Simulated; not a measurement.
## What other settings do to the phonons of NaCl (model cell, started as NiAs type)

Which inputs matter for the phonons of NaCl (model cell, started as NiAs type), and which break the run?

Program: an electronic-structure code. Level of theory: DFT PBEsol, scalar-relativistic, plane waves, PAW. Results are calculated unless marked as measured.

The structure was built from a prototype and need not be the compound's stable phase.

## Step 1: Starting point

Symmetry: P6_3/mmc, No. 194, hexagonal system. Conventional cell: a = 3.885 Å, b = 3.885 Å, c = 6.748 Å, α = 90.00°, β = 90.00°, γ = 120.00°. Na has 6 Cl at 2.81 Å nearest. Nearest to Cl lie 6 Na at 2.81 Å. Farther neighbours and most contacts between anions are not listed.

## Step 2: Response at finite wavevector

The cell comes from relaxations at this level that are not shown. The mesh has a single point along some directions, so zone-edge points there are not solved. Linear response on a 2×2×1 q mesh gives force constants as far as a supercell of that size would.

File input.yaml:

```yaml
crystal:
  lattice:
    - [3.8849606516, 0.0, 0.0]
    - [-1.9424803258, 3.364474617, 0.0]
    - [0.0, 0.0, 6.7481349738]
  atoms:
    - { symbol: Na, position: [0.0, 0.0, 0.0] }
    - { symbol: Na, position: [0.0, 0.0, 0.5] }
    - { symbol: Cl, position: [0.3333333333, 0.6666666667, 0.25] }
    - { symbol: Cl, position: [0.6666666667, 0.3333333333, 0.75] }
kpoints:
  mp_grid: { grid: [6, 6, 4] }
hamiltonian:
  xc: pbesol
scf:
  occupations: { method: fixed }
output:
  eigenvalues: true
phonons:
  method: dfpt
  dielectric: true
  rigid_motions: translations
  raman: true
  qmesh: [2, 2, 1]
  temperatures: { t_max: 1000, t_step: 50 }
  qpath:
    path:
      - [[0.0, 0.0, 0.0], [0.5, 0.0, 0.0], [0.33333333, 0.33333333, 0.0], [0.0, 0.0, 0.0], [0.0, 0.0, 0.5], [0.5, 0.0, 0.5], [0.33333333, 0.33333333, 0.5], [0.0, 0.0, 0.5]]
      - [[0.5, 0.0, 0.5], [0.5, 0.0, 0.0]]
      - [[0.33333333, 0.33333333, 0.5], [0.33333333, 0.33333333, 0.0]]
    npoints: 10
```

Started as:

```
> dft run input.yaml --threads 4 --pin off --max-ram 7168MiB --backend cpu --events-out ev --progress --plain --runs-dir out
```

Numbers of over 12 decimals in the logs are rounded to 6 here.

The log of the run:

```text
Warning: phonons: the dynamical matrix that this run interpolates holds no multipole term above the dipole-dipole one, and a site of this crystal is no centre of inversion, so its interpolated transverse optical and acoustic branches and sound speeds can stay off near Gamma, and the density of states and the thermodynamics with them. What a run solves at a wave vector of phonons.qpoints, Gamma apart, where the deck admits one, is free of this, and under fd what a larger phonons.supercell samples
Engine: dft, aarch64-unknown-linux-gnu
Pseudopotentials: kind: paw
Pseudopotential: Na, paw, valence charge 9, recommended cutoff 420 eV (normal), Na.paw
Pseudopotential: Cl, paw, valence charge 7, recommended cutoff 420 eV (normal), Cl.paw
Functional definition: PBEsol
  exchange = pbesol_x
  correlation = pbesol_c
Crystal: 4 atoms, lattice volume = 88.204 Å³
Basis set: ecut = 420 eV, 1727 PW (Γ), exchange–correlation on 54×54×96 points (8 copies of the dense FFT grid, shifted against one another)
Bands: 20, of which v1, the nominal top of the filled ones, is band 16 counted from 1 (15 counted from 0)
Symmetry: 24 space group operations
k-points: 47 of 144 (irreducible under 2 space group operations, time reversal used)
Non-local potential: Na, projectors of the file, l = 0: 3, l = 1: 2, l = 2: 1
Non-local potential: Cl, projectors of the file, l = 0: 2, l = 1: 2, l = 2: 2
PAW form: soft (Blöchl's): semilocal exchange-correlation on the pseudo side does not see the compensation charge
PAW frozen core: Na, regenerated for the run's functional, and the local potential with it (the file was generated under x = pbe(κ = 0.804, μ = 0.219515), c = pbe(β = 0.066725))
PAW frozen core: Cl, regenerated for the run's functional, and the local potential with it (the file was generated under x = pbe(κ = 0.804, μ = 0.219515), c = pbe(β = 0.066725))
PAW one-centre angular grid: Na, 110 points (default); XC on 64 Gauss nodes
PAW one-centre angular grid: Cl, 110 points (default); XC on 64 Gauss nodes
Initial density: superposition of atomic densities (neutral atoms: chi_scale 0, normalization atom), corrected by the library's trained network
Initial wavefunctions: pseudopotential atomic-orbital guess
Functional: x = pbesol(κ = 0.804, μ = 0.123457), c = pbesol(β = 0.046)
SCF iter   1: F=—  HF=-5080.478799 eV  |F-HF|=—  |Δ(HF+E_count)|=         —  Δρ=3.09e-3  dr2=9.34e-3  ethr=1.77e-3  ⟨swp⟩=4.7  Hψ=3437  notcnv=0  defer=91
preconditioner: auto → Resta (q_TF=auto, 2.304 Å⁻¹)  ε∞=2.2  [insulator: Δε(μ)=4.844 eV  Ē_g=19.424 eV  n_scr=22 (ndim 8)  ℏωp=20.9 eV  f_vac=0.039  ε∞_Penn≈2.2]
SCF iter   2: F=—  HF=-5080.472406 eV  |F-HF|=—  |Δ(HF+E_count)|=   6.39e-3  Δρ=1.52e-3  dr2=2.89e-3  ethr=2.92e-5  ⟨swp⟩=2.7  Hψ=2015  notcnv=0  defer=93
SCF iter   3: F=—  HF=-5080.471867 eV  |F-HF|=—  |Δ(HF+E_count)|=   5.39e-4  Δρ=7.69e-4  dr2=5.58e-4  ethr=9.03e-6  ⟨swp⟩=2.0  Hψ=1411  notcnv=0  defer=93
SCF iter   4: F=—  HF=-5080.471677 eV  |F-HF|=—  |Δ(HF+E_count)|=   1.90e-4  Δρ=1.87e-4  dr2=2.04e-5  ethr=1.74e-6  ⟨swp⟩=2.0  Hψ=1262  notcnv=0  defer=87
SCF iter   5: F=—  HF=-5080.471681 eV  |F-HF|=—  |Δ(HF+E_count)|=   3.71e-6  Δρ=5.62e-5  dr2=5.00e-6  ethr=6.39e-8  ⟨swp⟩=2.0  Hψ=1316  notcnv=0
SCF iter   6: F=—  HF=-5080.471683 eV  |F-HF|=—  |Δ(HF+E_count)|=   1.89e-6  Δρ=6.11e-6  dr2=5.94e-8  ethr=1.56e-8  ⟨swp⟩=2.0  Hψ=1295  notcnv=0
SCF iter   7: F=—  HF=-5080.471686 eV  |F-HF|=—  |Δ(HF+E_count)|=   2.52e-6  Δρ=2.23e-6  dr2=3.98e-9  ethr=1.86e-10  ⟨swp⟩=2.0  Hψ=1316  notcnv=0
SCF iter   8: F=—  HF=-5080.471686 eV  |F-HF|=—  |Δ(HF+E_count)|=  7.21e-10  Δρ=9.34e-7  dr2=8.98e-10  ethr=1.24e-11  ⟨swp⟩=2.0  Hψ=1042  notcnv=0
SCF iter   9: F=-5080.471686 eV  HF=-5080.471686 eV  |F-HF|=8.19e-12  |Δ(HF+E_count)|=  2.31e-10  Δρ=9.76e-8  dr2=9.21e-12  ethr=1.00e-12  ⟨swp⟩=4.6  Hψ=4981  notcnv=0
SCF 1 converged in 9 iterations: F = -5080.471686 eV  dr2 = 9.21e-12
  greatest PAW one-centre occupation: 0.999 electrons in one spin orbital (limit 2), on the Na atom at site 1 (counted from 0), in its partial waves of l = 0
DFPT response loops at Γ: preconditioner auto → Resta (q_TF=auto, 2.304 Å⁻¹)  ε∞=3.5 (no band partly filled); β = 1.00, the filter's whole step (`scf.mixing.beta` (0.50) is not read by the response loops at its default; to damp them type it under 1.00, their step now; it binds the ground state too); Broyden in place of MSR1
── the response to a field inside a basis, on 8×8×4 k-points: an SCF that follows is theirs, and a resumed run solves both again ──
Bands: 17, of which v1, the nominal top of the filled ones, is band 16 counted from 1 (15 counted from 0)
k-points: 40 of 256 (irreducible under 8 space group operations)
Initial density: handed on by an earlier stage of this run
Initial wavefunctions: pseudopotential atomic-orbital guess (no wavefunctions were taken with the density)
Eigensolver: Dense (40 Hₖ)
SCF iter   1: F=—  HF=-5080.467039 eV  |F-HF|=—  |Δ(HF+E_count)|=         —  Δρ=1.13e-4  dr2=1.67e-6  ethr=1.00e-1
preconditioner: auto → Resta (q_TF=auto, 2.304 Å⁻¹)  ε∞=2.3  [insulator: Δε(μ)=5.176 eV  Ē_g=18.226 eV  n_scr=22 (ndim 8)  ℏωp=20.9 eV  f_vac=0.029  ε∞_Penn≈2.3]
SCF iter   2: F=—  HF=-5080.467042 eV  |F-HF|=—  |Δ(HF+E_count)|=   3.16e-6  Δρ=5.78e-5  dr2=4.49e-7  ethr=5.22e-9
SCF iter   3: F=—  HF=-5080.467043 eV  |F-HF|=—  |Δ(HF+E_count)|=   1.23e-6  Δρ=2.86e-6  dr2=2.48e-9  ethr=1.40e-9
SCF iter   4: F=—  HF=-5080.467043 eV  |F-HF|=—  |Δ(HF+E_count)|=  4.48e-10  Δρ=5.14e-7  dr2=1.48e-10  ethr=7.75e-12
SCF iter   5: F=-5080.467043 eV  HF=-5080.467043 eV  |F-HF|=5.46e-12  |Δ(HF+E_count)|=  1.16e-10  Δρ=8.01e-8  dr2=6.49e-12  ethr=1.00e-12
SCF 1 converged in 5 iterations: F = -5080.467043 eV  dr2 = 6.49e-12
DFPT response loops at Γ: preconditioner auto → none (the input reference at scf.mixing.eps_inf says where Resta's filter doesn't serve); β = 0.50; Broyden in place of MSR1
DFPT response loops at Γ: mixed as the last ones told, above
NSCF: frozen V_eff on 21 k-points
NSCF: frozen V_eff on 94 k-points
DFPT response loops at q = (0, -0.5, 0) (fractional): preconditioner auto → Resta (q_TF=auto, 2.304 Å⁻¹)  ε∞=3.5 (no band partly filled); β = 1.00, the filter's whole step (`scf.mixing.beta` (0.50) is not read by the response loops at its default; to damp them type it under 1.00, their step now; it binds the ground state too); Broyden in place of MSR1
SCF converged after 9 iterations
Free energy (F): -5080.471686 eV
Harris-Foulkes:  -5080.471686 eV  (|F-HF|=8.19e-12)
Internal energy: -5080.471686 eV  (E = F + TS)
E sigma→0 (E₀):  -5080.471686 eV
Fermi energy:    1.266506 eV
--- Per-component energies (eV) ---
  E_band       = -464.775876
  E_kinetic    = 565.187008
  E_local      = -3058.523662  (includes V_loc(G=0)·N_el)
  E_nonlocal   = 289.653958
  E_hartree    = 1077.633818
  E_xc         = -289.975039
  E_vxc        = -343.680066  (∫ρ·V_xc dr)
  E_paw        = -1790.636633  (= ΣΔE_a)
  E_vpaw       = -72.680854  (= ΣTr[D̂ρ^β])
  E_aug_tail   = 0.000145  (compensation charges beyond the density's cutoff)
  E_ewald      = -1874.077532
  E_core_change = 0.266252  (= ΣΔE_core)
  E_smearing   = -0.000000  (= −TS)
  E_closure    = -0.000000  (closes the sum)
  Σ components = -5080.471686   (vs F -5080.471686, Δ=0.00e0)
--- Band table (eV; the first three rows and the last of 47) ---
  k-point 0: bands = [... 12 lower, 1.0471, 1.0471, 1.2665, 1.2665, 6.1653, 8.4293, 11.2382, 11.3952]
  k-point 1: bands = [... 12 lower, 1.0782, 1.0782, 1.2333, 1.2333, 6.6573, 8.2953, 11.0502, 11.0552]
  k-point 2: bands = [... 12 lower, 1.1547, 1.1547, 1.1547, 1.1547, 7.6437, 7.6437, 10.8088, 10.8088]
  k-point 46: bands = [... 12 lower, 0.2399, 0.4597, 0.6040, 0.7587, 8.8623, 9.6507, 9.9913, 10.5358]
--- Phonons (Γ-DFPT): 4 representative perturbations + reference, on 47 of 144 k-points (Σ response iterations 13) ---
  k mesh reduced under 2 symmetry operations, with k and −k counted as one. Each operation leaves every solved perturbation unchanged. A smaller set is not considered because the run solves the response to a homogeneous field
  ASR residual: 1.469e-4 → 0.000e0 eV/Å²; symmetrization residual: 7.917e-6 eV/Å²
  ASR residual per site (eV/Å²): 2.79e-5 2.79e-5 1.47e-4 1.47e-4
  Γ frequencies (cm⁻¹): 0.00 0.00 0.00 110.51 110.51 118.08 118.08 161.95 161.95 171.13 171.38 240.43
  ε∞ (high-frequency dielectric tensor):
        2.565102     0.000000     0.000000
        0.000000     2.565102     0.000000
        0.000000     0.000000     2.563110
  ε⁰ (static dielectric tensor: ions relaxed, cell fixed):
        6.125730    -0.000000    -0.000000
       -0.000000     6.125730    -0.000000
       -0.000000    -0.000000     5.943116
  ε⁰ − ε∞ (ionic part):
        3.560628    -0.000000    -0.000000
       -0.000000     3.560628    -0.000000
       -0.000000    -0.000000     3.380006
  softest optical mode at Γ: 110.51 cm⁻¹; the repairs (sum rule, projections) moved no ω² at Γ by more than (1.50 cm⁻¹)²
  Born effective charges Z* (e; rows j = field, columns β = displacement):
    site 0:
         1.08043   -0.00000   -0.00000
         0.00000    1.08043    0.00000
         0.00000    0.00000    1.11394
    site 1:
         1.08043   -0.00000    0.00000
         0.00000    1.08043   -0.00000
        -0.00000   -0.00000    1.11394
    site 2:
        -1.08043   -0.00000    0.00000
         0.00000   -1.08043    0.00000
         0.00000    0.00000   -1.11394
    site 3:
        -1.08043    0.00000    0.00000
        -0.00000   -1.08043    0.00000
         0.00000    0.00000   -1.11394
  Z* charge neutrality: 1.030e-3 e pre-enforcement
  solved inside a basis spanned on kpoints, on 8×8×4 k-points: ε∞ is read to err by 5.2e-3, Z* by 1.0e-2 e (field_mesh: kpoints solves on kpoints); Z* is corrected for what the basis lacks
  Raman tensors (in the event stream and the table raman_tensors.tsv): an entry may err by 8.4e-4 Å², one of the second-order susceptibility by 4.4e-21 pm/V (basis, points and sum rule); their sum over the sites missed zero by 5.551e-17 Å² ahead of its enforcement
  optical modes at Γ without the LO–TO term, one row a degenerate level:
      ω (cm⁻¹)  modes    IR ((D/Å)²/amu)  static Raman (Å⁴/amu)  depolarisation
        110.51      2             0.0000                 0.0686           0.750
        118.08      2             0.0000                 0.0000               —
        161.95      2             7.7245                 0.0000               —
        171.13      1             0.0000                 0.0000               —
        171.38      1             4.1055                 0.0000               —
        240.43      1             0.0000                 0.0000               —
  optical modes at Γ + LO–TO along q̂ = [1.0000, 0.0000, 0.0000]:
      ω (cm⁻¹)  modes    IR ((D/Å)²/amu)  static Raman (Å⁴/amu)  depolarisation
        110.51      2             0.0000                 0.0686           0.750
        118.08      2             0.0000                 0.0000               —
        161.95      1             3.8623                 0.0000               —
        171.13      1             0.0000                 0.0000               —
        171.38      1             4.1055                 0.0000               —
        240.43      1             0.0000                 0.0000               —
        250.28      1             3.8623                 0.0000               —
  optical modes at Γ + LO–TO along q̂ = [0.0000, 1.0000, 0.0000]:
      ω (cm⁻¹)  modes    IR ((D/Å)²/amu)  static Raman (Å⁴/amu)  depolarisation
        110.51      2             0.0000                 0.0686           0.750
        118.08      2             0.0000                 0.0000               —
        161.95      1             3.8623                 0.0000               —
        171.13      1             0.0000                 0.0000               —
        171.38      1             4.1055                 0.0000               —
        240.43      1             0.0000                 0.0000               —
        250.28      1             3.8623                 0.0000               —
  optical modes at Γ + LO–TO along q̂ = [0.0000, 0.0000, 1.0000]:
      ω (cm⁻¹)  modes    IR ((D/Å)²/amu)  static Raman (Å⁴/amu)  depolarisation
        110.51      2             0.0000                 0.0686           0.750
        118.08      2             0.0000                 0.0000               —
        161.95      2             7.7245                 0.0000               —
        171.13      1             0.0000                 0.0000               —
        240.43      1             0.0000                 0.0000               —
        260.97      1             4.1055                 0.0000               —
--- Phonons (arbitrary-q DFPT): 2 irreducible q on the 2×2×1 mesh ---
  q = [0.0000, 0.0000, 0.0000] (star 1, of the zone-centre solve; hermiticity 4.54e-6, symmetrization 5.05e-7): -0.00 -0.00 0.00 110.51 110.51 118.08 118.08 161.95 161.95 171.13 171.38 240.43
  q = [0.0000, -0.5000, 0.0000] (star 3, 6 solved perturbations in 258 linear systems a pass and spin channel, the states on 47 of 144 k-point pairs; hermiticity 3.82e-6, symmetrization 1.97e-13): 75.24 101.05 115.93 122.12 127.90 137.71 138.63 167.98 169.27 174.23 191.02 217.60
  sum rule: each row above includes the acoustic sum rule's correction from the zone centre's row sums; it moved no ω² by more than (1.06 cm⁻¹)²
  mesh force constants: q→R imaginary residual 1.15e-17; ASR residual 1.469e-4 → 0.000e0 eV/Å²; symmetrization residual 2.665e-15 eV/Å²
  interpolated dispersion: 94 rows × 12 modes
  density of states and harmonic sums: on the 18×18×9 q-mesh, interpolated from the force constants of a 2×2×1 supercell (with the dipole–dipole term)
  largest difference from the sums on the solved wave vectors: F 1.48e-1 eV, S 2.12e-4 and C_V 6.44e-5 eV/K
  zero-point energy: 0.106090 eV/cell   skipped modes (ω ≤ 0): 3   left out of the sums: 8.57e-5 of the cell's modes: C_V's classical limit lies that fraction below 3 k_B per atom; for a crystal, a wire or a layer, F and S can be off by more, and a phonons.interpolated_qmesh denser along its periods is the remedy for the sampling
```

It took 2.2 min on 4 threads of Arm Neoverse V2, shared host; peak memory 1.1 GiB.

Reading the cycles: dr2 is the Hartree energy of the density residual (eV), the measure of convergence; HF is the Harris–Foulkes estimate of the energy, which meets the free energy F at convergence.

This step gave:

| Item | Value |
| --- | --- |
| gap on the k-mesh | 4.899 eV |
| volume per atom | 22.05 Å³ |
| sum-rule residual before enforcement | 1.47e-4 eV/Å² |
| miss of the charge sum rule | 0.001030 e |
| estimated error of the dielectric tensor | 0.005159 |
| estimated error of the Born charges | 0.01015 e |
| point group | 6/mmm |
| highest optical mode at the zone centre (no LO-TO term) | 240.4 cm⁻¹ |
| lowest optical zone-centre mode | 110.5 cm⁻¹ |
| mean high-frequency dielectric constant | 2.564 |
| largest Born charge (third of the trace) | 1.092 e |
| mean static dielectric constant | 6.065 |
| top of the zone-centre spectrum with the field | 261.0 cm⁻¹ |
| lowest mode on the q mesh (acoustic modes at Γ apart) | 75.24 cm⁻¹ |
| highest frequency at a solved wavevector (no LO-TO term at Γ) | 240.4 cm⁻¹ |

Frequencies (cm⁻¹) solved at each irreducible wavevector; negative means imaginary. Frequencies by wavevector, by row:

```
q in reciprocal lattice units  star  mode 1  mode 2  mode 3  mode 4  mode 10  mode 11  mode 12
                        0 0 0     1       0       0       0   110.5    171.1    171.4    240.4
                     0 -0.5 0     3    75.2     101   115.9   122.1    174.2      191    217.6
```

Symmetry leaves 2 wavevectors to solve. The lowest mode among them, the acoustic zeros apart, lies at q = (0, -0.5, 0) and is real, 75.2 cm⁻¹.

(Part 1 of 2 ends here.)

[Logs are printed without paths, hosts, clocks, repeated set-up lines and the standing remarks that a program may print on its own settings, such as how far it seeks lower states.]

[Hosts, paths, dates, database ids (printed as entryN), source tags and the programs' standing remarks are cut or masked in the printed files.]
